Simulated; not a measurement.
# BaS (model cell, started as NiAs type): phonon inputs changed

Aim: a phonon run on BaS (model cell, started as NiAs type) at the usual settings, then tests of other inputs against it.

Method: DFT PBEsol, scalar-relativistic, plane waves, PAW; PAW set soft_1.

Report form: the programs' logs are mostly left out.

The structure was built from a prototype and need not be the compound's stable phase.

## Step 1: The structure

The structure is hexagonal, space group P6_3/mmc (No. 194). Conventional cell: a = 4.376 Å, b = 4.376 Å, c = 7.684 Å, α = 90.00°, β = 90.00°, γ = 120.00°. Nearest to Ba lie 6 S at 3.17 Å. Nearest to S lie 6 Ba at 3.17 Å. Farther neighbours and most contacts between anions are not listed.

## Step 2: Modes at Γ

The cell comes from relaxations at this level that are not shown. The zone centre comes first: it holds the modes that light can see, as far as symmetry allows. The response to a homogeneous field gives the Born charges and the dielectric tensor, and its change with displacement the Raman tensors.

input.yaml

```yaml
crystal:
  lattice:
    - [4.3758741501, 0.0, 0.0]
    - [-2.187937075, 3.7896181777, 0.0]
    - [0.0, 0.0, 7.6838782313]
  atoms:
    - { symbol: Ba, position: [0.0, 0.0, 0.0] }
    - { symbol: Ba, position: [0.0, 0.0, 0.5] }
    - { symbol: S, position: [0.3333333333, 0.6666666667, 0.25] }
    - { symbol: S, position: [0.6666666667, 0.3333333333, 0.75] }
kpoints:
  mp_grid: { grid: [6, 6, 4] }
hamiltonian:
  xc: pbesol
  pseudopotentials: { kind: paw, paw: { folder: soft_1 }, xc_functional: pbe }
scf:
  occupations: { method: fixed }
output:
  eigenvalues: true
phonons:
  method: dfpt
  dielectric: true
  rigid_motions: translations
  raman: true
```

On the command line:

```console
$ dft run input.yaml --threads 4 --pin off --max-ram 10240MiB --backend cpu --events-out ev --progress --plain --runs-dir out
```

Run time: 4.8 min. Hardware: 4 threads of Arm Neoverse V2, shared host; peak memory 1.9 GiB; 19 min of CPU time.

This step gave:

```yaml
gap_on_the_k_mesh: 2.262 eV
volume_per_atom: 31.86 Å³
sum_rule_residual_before_enforcement: 3.45e-5 eV/Å²
miss_of_the_charge_sum_rule: 0.002907 e
estimated_error_of_the_dielectric_tensor: 0.01635
estimated_error_of_the_born_charges: 0.01240 e
point_group: 6/mmm
highest_optical_mode_at_the_zone_centre_no_lo_to_term: 231.0 cm⁻¹
lowest_optical_zone_centre_mode: 48.82 cm⁻¹
mean_high_frequency_dielectric_constant: 5.015
largest_born_charge_third_of_the_trace: 2.662 e
mean_static_dielectric_constant: 15.64
top_of_the_zone_centre_spectrum_with_the_field: 257.7 cm⁻¹
```

Without the LO-TO term. Patterns of degenerate modes are one choice out of their space. The modes at Γ (shares of kinetic energy by element, %):

```csv
mode,frequency (cm⁻¹),symmetry,Ba %,S %
1,0.0,acoustic,81,19
2,0.0,acoustic,81,19
3,0.0,acoustic,81,19
4,48.8,E2u,100,0
5,48.8,E2u,100,0
6,137.3,B2u,100,0
7,137.5,E1u,19,81
8,137.5,E1u,19,81
9,147.4,A2u,19,81
10,158.7,E2g,0,100
11,158.7,E2g,0,100
12,231.0,B1g,0,100
```

Displacements in mode 4 (48.8 cm⁻¹), the largest set to 1:
```
Ba1  0.00 -1.00  0.00
Ba2  0.00  1.00  0.00
S3   0.00  0.00  0.00
S4   0.00  0.00  0.00
```

Displacements in mode 12 (231.0 cm⁻¹), the largest set to 1:
```
Ba1  0.00  0.00  0.00
Ba2  0.00  0.00  0.00
S3   0.00  0.00  1.00
S4   0.00  0.00 -1.00
```

Before it was imposed, the acoustic sum rule was missed by 3.4e-5 eV/Å² and the charge sum rule by 0.0029 e. Small misses are needed for a sound result but don't prove that mesh and cutoff are converged. The lowest optical mode is real, 48.8 cm⁻¹.

## Step 3: The dispersion

Stability and thermal properties need the whole zone. Linear response on a 3×3×2 q mesh gives force constants as far as a supercell of that size would, and the tensors from the zone-centre run are typed in so that the long-range dipole term is interpolated apart.

input.yaml, the sections that differ from step 2:

```yaml
phonons:
  method: dfpt
  qmesh: [3, 3, 2]
  temperatures: { t_max: 1000, t_step: 50 }
  qpath:
    path:
      - [[0.0, 0.0, 0.0], [0.5, 0.0, 0.0], [0.33333333, 0.33333333, 0.0], [0.0, 0.0, 0.0], [0.0, 0.0, 0.5], [0.5, 0.0, 0.5], [0.33333333, 0.33333333, 0.5], [0.0, 0.0, 0.5]]
      - [[0.5, 0.0, 0.5], [0.5, 0.0, 0.0]]
      - [[0.33333333, 0.33333333, 0.5], [0.33333333, 0.33333333, 0.0]]
    npoints: 10
  non_analytic_term:
    high_frequency_dielectric_tensor: [[4.9615, 0.0, 0.0], [0.0, 4.9615, 0.0], [0.0, 0.0, 5.1227]]
    born_effective_charges:
      - { species: Ba, tensor: [[2.605, 0.0, 0.0], [0.0, 2.605, 0.0], [0.0, 0.0, 2.7756]] }
      - { species: Ba, tensor: [[2.605, 0.0, 0.0], [0.0, 2.605, 0.0], [0.0, 0.0, 2.7756]] }
      - { species: S, tensor: [[-2.605, 0.0, 0.0], [0.0, -2.605, 0.0], [0.0, 0.0, -2.7756]] }
      - { species: S, tensor: [[-2.605, 0.0, 0.0], [0.0, -2.605, 0.0], [0.0, 0.0, -2.7756]] }
    source: "zone-centre run at this cell"
# crystal, kpoints, hamiltonian, scf, output: as in step 2
```

It took 97 s on 4 threads; peak memory 0.89 GiB.

This step gave:

| Property | Result |
| --- | --- |
| sum-rule residual before enforcement | 1.88e-5 eV/Å² |
| lowest frequency on the path | 0 cm⁻¹ |
| highest frequency on the path or at a solved wavevector | 257.7 cm⁻¹ |
| mean frequency | 126 cm⁻¹ |
| Debye temperature (second moment) | 256 K |
| logarithmic mean frequency | 112.1 cm⁻¹ |
| lowest mode on the q mesh (acoustic modes at Γ apart) | 39.48 cm⁻¹ |
| zero-point energy per atom | 23.44 meV |
| heat capacity at 300 K | 24.06 J/(mol atoms K) |
| vibrational entropy at 300 K | 40.88 J/(mol atoms K) |

Frequencies (cm⁻¹) solved at each irreducible wavevector; negative means imaginary. Frequencies by wavevector, by row:

| q in reciprocal lattice units | star | mode 1 | mode 2 | mode 3 | mode 4 | mode 10 | mode 11 | mode 12 |
| --- | --- | --- | --- | --- | --- | --- | --- | --- |
| 0 0 0 | 1 | 0 | 0 | 0 | 48.8 | 158.7 | 158.7 | 231 |
| 0 0 -0.5 | 1 | 39.5 | 39.5 | 39.5 | 39.5 | 148.1 | 247 | 247 |
| 0 0.3333 0 | 6 | 46 | 48.4 | 59.6 | 82.8 | 170.2 | 189 | 229.1 |
| 0 0.3333 -0.5 | 6 | 54.9 | 54.9 | 74.8 | 74.8 | 162.3 | 208.5 | 208.5 |
| 0.3333 0.3333 0 | 2 | 57.9 | 78.4 | 78.4 | 88.9 | 178.4 | 178.4 | 209.6 |
| 0.3333 0.3333 -0.5 | 2 | 80.7 | 80.7 | 82.6 | 82.6 | 178.2 | 184.9 | 184.9 |

Symmetry leaves 6 wavevectors to solve. The lowest mode among them, the acoustic zeros apart, lies at q = (0, 0, -0.5) and is real, 39.5 cm⁻¹.

## Step 4: Test: a smaller cell

The change under test: a smaller cell. A smaller cell should stiffen most modes. Against the base run the input also has a 2×2×2 q mesh, its own field response in place of the typed tensors and a cap on SCF iterations.

input.yaml

```yaml
crystal:
  lattice:
    - [4.1570804426, 0.0, 0.0]
    - [-2.0785402213, 3.6001372689, 0.0]
    - [0.0, 0.0, 7.2996843197]
  atoms:
    - { symbol: Ba, position: [0.0, 0.0, 0.0] }
    - { symbol: Ba, position: [0.0, 0.0, 0.5] }
    - { symbol: S, position: [0.3333333333, 0.6666666667, 0.25] }
    - { symbol: S, position: [0.6666666667, 0.3333333333, 0.75] }
kpoints:
  mp_grid: { grid: [6, 6, 4] }
hamiltonian:
  xc: pbesol
  pseudopotentials: { kind: paw, paw: { folder: soft_1 }, xc_functional: pbe }
scf:
  occupations: { method: fixed }
  max_iter: 70
output:
  eigenvalues: true
phonons:
  method: dfpt
  dielectric: true
  rigid_motions: translations
  qmesh: [2, 2, 2]
  temperatures: { t_max: 1000, t_step: 50 }
  qpath:
    path:
      - [[0.0, 0.0, 0.0], [0.5, 0.0, 0.0], [0.33333333, 0.33333333, 0.0], [0.0, 0.0, 0.0], [0.0, 0.0, 0.5], [0.5, 0.0, 0.5], [0.33333333, 0.33333333, 0.5], [0.0, 0.0, 0.5]]
      - [[0.5, 0.0, 0.5], [0.5, 0.0, 0.0]]
      - [[0.33333333, 0.33333333, 0.5], [0.33333333, 0.33333333, 0.0]]
    npoints: 10
```

Run time: 73 s. Hardware: 4 threads; peak memory 0.8 GiB; 4.6 min of CPU time.

The run finished. A setting was moved off its sound value on purpose, so it serves as a test and not as the result.

The fault put into the input: a cell 5 % too short on each side.

## Step 5: Test: cold smearing 0.2 eV

The change under test: cold smearing 0.2 eV. Smearing changes how the states near the Fermi level or the gap screen a displacement. Against the base run the input also has a 2×2×2 q mesh and no typed dielectric and Born tensors.

Edit input.yaml of step 4 so:

```diff
@@ -2,5 +2,5 @@
   lattice:
-    - [4.1570804426, 0.0, 0.0]
-    - [-2.0785402213, 3.6001372689, 0.0]
-    - [0.0, 0.0, 7.2996843197]
+    - [4.3758741501, 0.0, 0.0]
+    - [-2.187937075, 3.7896181777, 0.0]
+    - [0.0, 0.0, 7.6838782313]
   atoms:
@@ -16,4 +16,3 @@
 scf:
-  occupations: { method: fixed }
-  max_iter: 70
+  occupations: { method: cold, width: 0.2 }
 output:
@@ -22,4 +21,2 @@
   method: dfpt
-  dielectric: true
-  rigid_motions: translations
   qmesh: [2, 2, 2]
```

It took 70 s on 4 threads; peak memory 0.91 GiB; 4.5 min of CPU time.

Numbers from this step:

| Quantity | Value |
| --- | --- |
| sum-rule residual before enforcement | 9.67e-6 eV/Å² |
| miss of the charge sum rule | 0.005632 e |
| estimated error of the dielectric tensor | 0.01751 |
| estimated error of the Born charges | 0.02003 e |
| mean frequency | 126.2 cm⁻¹ |
| logarithmic mean frequency | 112.7 cm⁻¹ |
| mean high-frequency dielectric constant | 5.014 |
| largest Born charge (third of the trace) | 2.660 e |
| zero-point energy per atom | 23.46 meV |
| heat capacity at 300 K | 24.07 J/(mol atoms K) |
| vibrational entropy at 300 K | 40.74 J/(mol atoms K) |

Frequencies (cm⁻¹) solved at each irreducible wavevector; negative means imaginary. Frequencies by wavevector, by row:

```csv
q in reciprocal lattice units,star,mode 1,mode 2,mode 3,mode 4,mode 10,mode 11,mode 12
0 0 0,1,0,0,0,48.8,158.7,158.7,231
0 0 -0.5,1,39.5,39.5,39.5,39.5,148.1,247,247
0 -0.5 0,3,52.1,53.2,62.8,87.5,175.8,179.1,220.8
0 -0.5 -0.5,3,59.3,59.3,83.1,83.1,165.2,200.9,200.9
```

Without the LO-TO term. Patterns of degenerate modes are one choice out of their space. Modes at Γ, with each element's share of the kinetic energy:

(Unchanged from step 2.)

With cold smearing 0.2 eV the modes at Γ move by less than 0.1 cm⁻¹. The gap is many times the width, so the smearing changes the occupations by next to nothing.

## Step 6: Test: spin polarisation on

The change under test: spin polarisation on. A non-magnetic cell should fall back to the same result. Against the base run the input also has no typed dielectric and Born tensors, no q mesh and Gaussian smearing of 0.05 eV.

input.yaml, the sections that differ from step 5:

```yaml
crystal:
  lattice:
    - [4.3758741501, 0.0, 0.0]
    - [-2.187937075, 3.7896181777, 0.0]
    - [0.0, 0.0, 7.6838782313]
  atoms:
    - { symbol: Ba, position: [0.0, 0.0, 0.0], spin: 1.0 }
    - { symbol: Ba, position: [0.0, 0.0, 0.5] }
    - { symbol: S, position: [0.3333333333, 0.6666666667, 0.25] }
    - { symbol: S, position: [0.6666666667, 0.3333333333, 0.75] }
scf:
  occupations: { method: gaussian, width: 0.05 }
output:
  eigenvalues: true
  populations: true
magnetization:
  spin_polarized: true
phonons:
  method: dfpt
# kpoints, hamiltonian: as in step 5
```

Wall time 26 s (4 threads); peak memory 1.1 GiB.

This step gave:

- gap by spin: 2.262, 2.262 eV
- sum-rule residual before enforcement: 8.89e-5 eV/Å²

Without the LO-TO term. Patterns of degenerate modes are one choice out of their space. The modes at Γ (shares of kinetic energy by element, %):

(Unchanged from step 2.)

With spin polarisation on the modes at Γ move by less than 0.1 cm⁻¹.

## Step 7: What came out

| Property | Result |
| --- | --- |
| highest optical mode at the zone centre (no LO-TO term), base | 231 cm⁻¹ |
| lowest optical zone-centre mode, base | 48.8 cm⁻¹ |
| highest optical mode at the zone centre (no LO-TO term), cold smearing 0.2 eV | 231 cm⁻¹ |
| lowest optical zone-centre mode, cold smearing 0.2 eV | 48.8 cm⁻¹ |
| highest optical mode at the zone centre (no LO-TO term), spin polarisation on | 231 cm⁻¹ |
| lowest optical zone-centre mode, spin polarisation on | 48.8 cm⁻¹ |

What this shows: Of the tests that ran, the largest move (57.7 cm⁻¹) comes with a smaller cell. With a smaller cell the modes at Γ move by up to 57.7 cm⁻¹, and the result is not to be trusted. With cold smearing 0.2 eV the modes at Γ move by less than 0.1 cm⁻¹. The gap is many times the width, so the smearing changes the occupations by next to nothing. With spin polarisation on the modes at Γ move by less than 0.1 cm⁻¹. The program warns that the interpolation holds no quadrupole term, so branches close to Γ can be off in this crystal. Spin-orbit coupling is left out, which can matter for the heavy elements here. The PAW files were made for PBE and serve the other functionals too. The starting cell was built on a prototype and not taken from a measurement, so the phase need not exist. These are harmonic frequencies at zero temperature: anharmonic shifts, linewidths and thermal expansion are left out.

[Logs are printed without paths, hosts, clocks, repeated set-up lines and the standing remarks that a program may print on its own settings, such as how far it seeks lower states.]

[Hosts, paths, dates, database ids (printed as entryN), source tags and the programs' standing remarks are cut or masked in the printed files.]
